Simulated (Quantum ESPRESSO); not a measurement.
# Band extrema and thermoelectric coefficients of Zn2SeS ([001] superlattice of 1 + 1 monolayers, cell built by hand)

Wanted: the gap, valleys, effective masses and constant-relaxation-time transport of Zn2SeS ([001] superlattice of 1 + 1 monolayers, cell built by hand).

Calculated with Quantum ESPRESSO 7.5; DFT PBEsol, scalar-relativistic, plane waves, GBRV ultrasoft pseudopotentials.

Most raw output is cut from this account.

The structure was built from a prototype and need not be the compound's stable phase.

## (1) Starting point

The structure is tetragonal, space group P-4m2 (No. 115). Conventional cell: a = 3.917 Å, b = 3.917 Å, c = 5.540 Å, α = 90.00°, β = 90.00°, γ = 90.00°. Nearest to Zn lie 2 S at 2.40 Å and 2 Se at 2.40 Å. Nearest to Se lie 4 Zn at 2.40 Å. S has 4 Zn at 2.40 Å nearest. Farther neighbours and most contacts between anions are not listed.

Structure file:

```cif
data_structure
_symmetry_space_group_name_H-M 'P-4m2'
_symmetry_Int_Tables_number 115
_cell_length_a 3.9174
_cell_length_b 3.9174
_cell_length_c 5.5400
_cell_angle_alpha 90.000
_cell_angle_beta 90.000
_cell_angle_gamma 90.000
_cell_volume 85.02
loop_
_atom_site_label
_atom_site_type_symbol
_atom_site_symmetry_multiplicity
_atom_site_Wyckoff_symbol
_atom_site_fract_x
_atom_site_fract_y
_atom_site_fract_z
_atom_site_occupancy
Zn1 Zn 2 g 0.50000 0.00000 0.75000 1
Se1 Se 1 b 0.50000 0.50000 0.00000 1
S1 S 1 d 0.00000 0.00000 0.50000 1
```

## (2) A first look on a coarse mesh

A cheap first run: it tells metal from semiconductor and sets the mesh and the occupations of what follows.

File probe.in:

```
&CONTROL
  calculation = 'scf'
  prefix      = 'x'
  outdir      = './tmp'
  pseudo_dir  = './pseudo'
  tprnfor     = .true.
  tstress     = .true.
  verbosity   = 'high'
/
&SYSTEM
  ibrav       = 0
  nat         = 4
  ntyp        = 3
  ecutwfc     = 45.0
  ecutrho     = 270.0
  occupations = 'smearing'
  smearing    = 'gaussian'
  degauss     = 0.01
/
&ELECTRONS
  conv_thr         = 1.0d-07
  mixing_beta      = 0.7
  electron_maxstep = 100
/
ATOMIC_SPECIES
 Zn     65.3800  Zn.upf
 Se     78.9710  Se.upf
 S      32.0600  S.upf
CELL_PARAMETERS angstrom
     3.917372000    0.000000000    0.000000000
     0.000000000    3.917372000    0.000000000
     0.000000000    0.000000000    5.540000000
ATOMIC_POSITIONS crystal
 Zn     0.500000000   0.000000000   0.750000000
 Se     0.500000000   0.500000000   0.000000000
 Zn     0.000000000   0.500000000   0.250000000
 S      0.000000000   0.000000000   0.500000000
K_POINTS automatic
 6 6 4 0 0 0
```

Started as:

```sh
$ OMP_NUM_THREADS=1 mpirun -n 4 pw.x -nk 4 -in probe.in > probe.out
```

It took 20 s on 4 MPI ranks of Intel Xeon at 2.70GHz, shared host; peak memory 0.12 GiB.

This step gave:

- free energy: -13469.7357 eV
- energy per atom: -3367.4339 eV
- volume per atom: 21.25 Å³
- pressure: -1.570 GPa
- gap on the ground-state mesh: 1.543 eV

Force by atom:

| atom | x (eV/Å) | y (eV/Å) | z (eV/Å) | size |
| --- | --- | --- | --- | --- |
| Zn1 | 0.000 | 0.000 | -0.701 | 0.701 |
| Se2 | 0.000 | 0.000 | 0.000 | 0.000 |
| Zn3 | 0.000 | 0.000 | 0.701 | 0.701 |
| S4 | 0.000 | 0.000 | 0.000 | 0.000 |

The cell starts stretched (-1.6 GPa), and the mesh shows a gap of 1.54 eV.

## (3) Relaxing the structure

Gaps and masses hang on the geometry, which is therefore relaxed at this level first.

File relax.in:

```
&CONTROL
  calculation   = 'vc-relax'
  prefix        = 'x'
  outdir        = './tmp'
  pseudo_dir    = './pseudo'
  tprnfor       = .true.
  tstress       = .true.
  forc_conv_thr = 2.0d-05
  etot_conv_thr = 1.0d-07
  nstep         = 40
/
&SYSTEM
  ibrav       = 0
  nat         = 4
  ntyp        = 3
  ecutwfc     = 45.0
  ecutrho     = 270.0
  occupations = 'fixed'
  nbnd        = 28
/
&ELECTRONS
  conv_thr         = 1.0d-11
  mixing_beta      = 0.7
  electron_maxstep = 100
/
&IONS
/
&CELL
  press_conv_thr = 0.1
/
ATOMIC_SPECIES
 Zn     65.3800  Zn.upf
 Se     78.9710  Se.upf
 S      32.0600  S.upf
CELL_PARAMETERS angstrom
     3.917372000    0.000000000    0.000000000
     0.000000000    3.917372000    0.000000000
     0.000000000    0.000000000    5.540000000
ATOMIC_POSITIONS crystal
 Zn     0.500000000   0.000000000   0.750000000
 Se     0.500000000   0.500000000   0.000000000
 Zn     0.000000000   0.500000000   0.250000000
 S      0.000000000   0.000000000   0.500000000
K_POINTS automatic
 6 6 4 0 0 0
```

Started as:

```sh
$ OMP_NUM_THREADS=1 mpirun -n 4 pw.x -nk 4 -in relax.in > relax.out
```

It took 2.8 min on 4 MPI ranks; peak memory 0.13 GiB; 11 min of CPU time.

Relaxation path:

| step | energy less that of the first step (eV) | largest force (eV/Å) | volume (Å³) |
| --- | --- | --- | --- |
| 1 | 0.0000 | 0.7014 | 85.02 |
| 2 | -0.0241 | 0.5738 | 84.34 |
| 3 | -0.0492 | 0.3741 | 83.45 |
| 4 | -0.0640 | 0.0587 | 82.33 |
| 5 | -0.0644 | 0.0273 | 82.41 |
| 6 | -0.0646 | 0.0018 | 82.64 |
| 7 | -0.0646 | 0.0008 | 82.69 |
| 8 | -0.0646 | 0.0001 | 82.69 |
| 9 | -0.0646 | 0.0005 | 82.70 |
| 10 | -0.0646 | 0.0006 | 82.70 |
| 11 | -0.0646 | 0.0006 | 82.70 |
| 12 | -0.0646 | 0.0005 | 82.69 |
| 13 | -0.0600 | 0.0006 | 82.69 |

| conventional cell, symmetrised | before | after | change |
| --- | --- | --- | --- |
| a (Å) | 3.917 | 3.883 | -0.9 % |
| b (Å) | 3.917 | 3.883 | -0.9 % |
| c (Å) | 5.540 | 5.485 | -1.0 % |
| volume (Å³/atom) | 21.25 | 20.67 | -2.7 % |

The atoms that moved most (Å, as changes of fractional coordinates times the final cell):

| atom | dx | dy | dz | length |
| --- | --- | --- | --- | --- |
| Zn1 | 0.000 | 0.000 | -0.073 | 0.073 |
| Zn3 | 0.000 | 0.000 | 0.073 | 0.073 |

The relaxed structure:

```xyz
4
Lattice="3.8828 0.0000 0.0000 0.0000 3.8828 0.0000 0.0000 0.0000 5.4851" Properties=species:S:1:pos:R:3 pbc="T T T"
Zn    1.9414    0.0000    4.0405
Se    1.9414    1.9414    0.0000
Zn    0.0000    1.9414    1.4446
S     0.0000    0.0000    2.7426
```

Numbers from this step:

```yaml
free_energy: -13469.7957 eV
energy_per_atom: -3367.4489 eV
volume_per_atom: 20.67 Å³
pressure: 0.033 GPa
gap_on_the_ground_state_mesh: 1.559 eV
```

The relaxation ends with a largest force of 5.7e-4 eV/Å.

## (4) Ground state

The self-consistent density of the unstrained cell, on which its band runs build.

File scf.in:

```
&CONTROL
  calculation = 'scf'
  prefix      = 'x'
  outdir      = './tmp'
  pseudo_dir  = './pseudo'
  tprnfor     = .true.
  tstress     = .true.
/
&SYSTEM
  ibrav       = 0
  nat         = 4
  ntyp        = 3
  ecutwfc     = 45.0
  ecutrho     = 270.0
  occupations = 'fixed'
  nbnd        = 28
/
&ELECTRONS
  conv_thr         = 1.0d-12
  mixing_beta      = 0.7
  electron_maxstep = 100
/
ATOMIC_SPECIES
 Zn     65.3800  Zn.upf
 Se     78.9710  Se.upf
 S      32.0600  S.upf
CELL_PARAMETERS angstrom
     3.882803226    0.000000000    0.000000000
     0.000000000    3.882803226    0.000000000
     0.000000000    0.000000000    5.485138905
ATOMIC_POSITIONS crystal
 Zn     0.500000000   0.000000000   0.736626308
 Se     0.500000000   0.500000000   0.000000000
 Zn     0.000000000   0.500000000   0.263373692
 S      0.000000000   0.000000000   0.500000000
K_POINTS automatic
 6 6 4 0 0 0
```

Started as:

```sh
$ OMP_NUM_THREADS=1 mpirun -n 4 pw.x -nk 4 -in scf.in > scf.out
```

Elapsed: 21 s, on 4 MPI ranks; peak memory 0.12 GiB.

Numbers from this step:

* pressure: 0.03267 GPa

At this level the gap is 1.56 eV on the k-mesh of the self-consistent run, which can miss the band edges.

## (5) Band mesh and path

A mesh of 14×14×10 points at fixed density shows where the extrema lie and feeds the interpolation.

nscf.in, as its differences from scf.in of step 4:

```diff
@@ -1,3 +1,4 @@
 &CONTROL
-  calculation = 'scf'
+  verbosity = 'high'
+  calculation = 'nscf'
   prefix      = 'x'
@@ -5,6 +6,5 @@
   pseudo_dir  = './pseudo'
-  tprnfor     = .true.
-  tstress     = .true.
 /
 &SYSTEM
+  nbnd = 36
   ibrav       = 0
@@ -15,5 +15,6 @@
   occupations = 'fixed'
-  nbnd        = 28
 /
 &ELECTRONS
+  diago_full_acc = .true.
+  diago_thr_init = 1.0d-9
   conv_thr         = 1.0d-12
@@ -36,2 +37,2 @@
 K_POINTS automatic
- 6 6 4 0 0 0
+ 14 14 10 0 0 0
```

Started as:

```sh
$ OMP_NUM_THREADS=1 mpirun -n 4 pw.x -nk 4 -in nscf.in > nscf.out
```

Wall time 60 s (4 MPI ranks); peak memory 0.1 GiB; 3.9 min of CPU time.

This step gave:

| Quantity | Value |
| --- | --- |
| gap on the band mesh | 1.559 eV |

## (6) Bands along a path

The levels are followed along a path through the zone.

A path through the symmetry points, for the eye.

bands.in, as its differences from nscf.in of step 5:

```diff
@@ -2,3 +2,3 @@
   verbosity = 'high'
-  calculation = 'nscf'
+  calculation = 'bands'
   prefix      = 'x'
@@ -36,3 +36,12 @@
  S      0.000000000   0.000000000   0.500000000
-K_POINTS automatic
- 14 14 10 0 0 0
+K_POINTS crystal
+ 75
+   0.000000000  0.000000000  0.000000000 1
+   0.000000000  0.062500000  0.000000000 1
+   0.000000000  0.125000000  0.000000000 1
+   0.000000000  0.187500000  0.000000000 1
+   0.000000000  0.250000000  0.000000000 1
+   0.000000000  0.312500000  0.000000000 1
+   0.000000000  0.375000000  0.000000000 1
+   0.000000000  0.437500000  0.000000000 1
+      [... 67 more points cut here ...]
```

Started as:

```sh
$ OMP_NUM_THREADS=1 mpirun -n 4 pw.x -nk 4 -in bands.in > bands.out
```

Wall time 19 s (4 MPI ranks); peak memory 0.1 GiB; 76 s of CPU time.

The electronic bands at the labelled points (eV, zero at the Fermi or highest occupied level of the dense run; v1 is the highest filled band, c1 the lowest empty one):

| point | v4 | v3 | v2 | v1 | c1 | c2 | c3 | c4 |
| --- | --- | --- | --- | --- | --- | --- | --- | --- |
| Γ | -2.43 | -0.06 | 0.00 | 0.00 | 1.56 | 2.96 | 3.57 | 5.95 |
| halfway | -2.19 | -2.02 | -0.99 | -0.19 | 3.19 | 3.77 | 5.50 | 5.79 |
| X | -2.74 | -2.68 | -1.38 | -0.64 | 4.15 | 4.65 | 6.00 | 6.46 |
| halfway | -2.61 | -2.48 | -2.28 | -1.84 | 3.91 | 4.27 | 4.67 | 4.69 |
| M | -2.60 | -2.36 | -2.36 | -2.15 | 2.68 | 3.16 | 3.61 | 3.61 |
| halfway | -2.98 | -2.66 | -1.37 | -1.33 | 3.96 | 4.13 | 5.51 | 5.76 |
| Γ | -2.43 | -0.06 | 0.00 | 0.00 | 1.56 | 2.96 | 3.57 | 5.95 |
| halfway | -2.17 | -1.29 | -0.42 | -0.42 | 2.82 | 3.33 | 3.84 | 5.24 |
| Z | -1.72 | -1.72 | -1.02 | -1.02 | 3.85 | 3.87 | 4.26 | 4.44 |
| halfway | -1.54 | -1.39 | -1.17 | -0.81 | 3.51 | 3.79 | 5.73 | 5.96 |
| R | -1.34 | -1.02 | -0.92 | -0.58 | 2.67 | 2.92 | 6.31 | 6.36 |
| halfway | -2.78 | -2.33 | -1.64 | -1.57 | 4.34 | 4.60 | 5.49 | 5.60 |
| A | -3.04 | -2.92 | -2.92 | -2.84 | 5.36 | 5.46 | 5.77 | 5.77 |
| halfway | -2.92 | -2.53 | -1.08 | -0.94 | 4.40 | 4.40 | 6.17 | 6.35 |
| Z | -1.72 | -1.72 | -1.02 | -1.02 | 3.85 | 3.87 | 4.26 | 4.44 |
| jump to X | -2.74 | -2.68 | -1.38 | -0.64 | 4.15 | 4.65 | 6.00 | 6.46 |
| halfway | -1.81 | -1.75 | -1.36 | -0.61 | 3.45 | 3.77 | 6.06 | 6.11 |
| R | -1.34 | -1.02 | -0.92 | -0.58 | 2.67 | 2.92 | 6.31 | 6.36 |
| jump to M | -2.60 | -2.36 | -2.36 | -2.15 | 2.68 | 3.16 | 3.61 | 3.61 |
| halfway | -2.83 | -2.65 | -2.65 | -2.52 | 3.71 | 3.98 | 4.45 | 4.45 |
| A | -3.04 | -2.92 | -2.92 | -2.84 | 5.36 | 5.46 | 5.77 | 5.77 |

The path shows a direct gap of 1.56 eV (valence top at Γ, conduction bottom at Γ).

## (7) Effective masses

The curvature is taken from levels at small steps around each extremum, in 13 directions and at two step lengths.

bands.in: that of step 6 with these lines changed.

```diff
@@ -37,11 +37,11 @@
 K_POINTS crystal
- 75
+ 159
    0.000000000  0.000000000  0.000000000 1
-   0.000000000  0.062500000  0.000000000 1
-   0.000000000  0.125000000  0.000000000 1
-   0.000000000  0.187500000  0.000000000 1
-   0.000000000  0.250000000  0.000000000 1
-   0.000000000  0.312500000  0.000000000 1
-   0.000000000  0.375000000  0.000000000 1
-   0.000000000  0.437500000  0.000000000 1
-      [... 67 more points cut here ...]
+   0.004943739  0.000000000  0.000000000 1
+   0.000000000  0.004943739  0.000000000 1
+   0.000000000  0.000000000  0.006983896 1
+   0.003495751  0.003495751  0.000000000 1
+   0.003495751 -0.003495751  0.000000000 1
+   0.003495751  0.000000000  0.004938360 1
+   0.003495751  0.000000000 -0.004938360 1
+      [... 151 more points cut here ...]
```

The job ended after 50 s (4 MPI ranks; peak memory 0.1 GiB; 3.3 min of CPU time).

Numbers from this step:

```yaml
gap: 1.559 eV
least_direct_gap_at_the_extrema: 1.559 eV
```

Principal masses from central differences at 0.008 and 0.03 1/Å; none where several bands meet, where no mass tensor could be fitted or where the gap at the point is too small for a parabola; 0.04 and 0.08 1/Å away from Γ, extrapolated to zero step, since the plane-wave count jumps with k. Band extrema:

| band | point | k1 | k2 | k3 | valleys in the zone | degeneracy | E - E_VBM (eV) | direct gap there (eV) | m1 (m_e) | m2 (m_e) | m3 (m_e) | DOS mass of one valley (m_e) | conductivity mass (m_e) | non-parabolicity (1/eV) |
| --- | --- | --- | --- | --- | --- | --- | --- | --- | --- | --- | --- | --- | --- | --- |
| conduction | Γ | 0 | 0 | 0 | 1 | 1 | 1.559 | 1.559 | 0.128 | 0.129 | 0.129 | 0.129 | 0.129 | - |
| valence | Γ | 0 | 0 | 0 | 1 | 2 | 0 | 1.559 | - | - | - | - | - | - |
| valence | R | 0 | -0.5 | -0.5 | 2 | 1 | -0.5835 | 3.25 | 0.184 | 2.08 | 8.38 | 1.47 | 0.496 | - |

Cartesian directions of the cell. Directional masses, by row:

| band | point | branch from the edge | offset from the edge (eV) | m along 100 (m_e) | m along 010 (m_e) | m along 001 (m_e) | m along 110 (m_e) | m along 101 (m_e) | m along 011 (m_e) | m along 111 (m_e) |
| --- | --- | --- | --- | --- | --- | --- | --- | --- | --- | --- |
| conduction | Γ | 1 | 0 | 0.129 | 0.129 | 0.128 | 0.129 | 0.129 | 0.129 | 0.129 |
| valence | Γ | 1 | 0 | 3.61 | 3.61 | 0.638 | 0.596 | 1.08 | 1.08 | 0.609 |
| valence | Γ | 2 | 0 | 0.112 | 0.112 | 0.638 | 0.133 | 0.193 | 0.193 | 0.182 |
| valence | Γ | 3 | 0.0641 | 0.618 | 0.618 | 0.135 | 0.619 | 0.219 | 0.219 | 0.278 |
| valence | R | 1 | 0 | 0.184 | 2.08 | 8.16 | 0.337 | 0.359 | 3.31 | 0.497 |

Band alignment, in eV, zero at the valence-band maximum:

|  | energy (eV) |
| --- | --- |
| conduction Γ | 1.56 |
| valence Γ | 0.00 |
| valence Γ | 0.00 |
| valence Γ | -0.06 |
| valence R | -0.58 |

The refined gap is 1.559 eV, within a few meV of the value on the ground-state mesh.

(Continued in part 2 of 2.)

[Launcher and loader lines and one remark on files are left out of these logs.]

[Logs are printed without paths, hosts, clocks, repeated set-up lines and the standing remarks that a program may print on its own settings, such as how far it seeks lower states.]

[Hosts, paths, dates, database ids (printed as entryN), source tags and the programs' standing remarks are cut or masked in the printed files.]
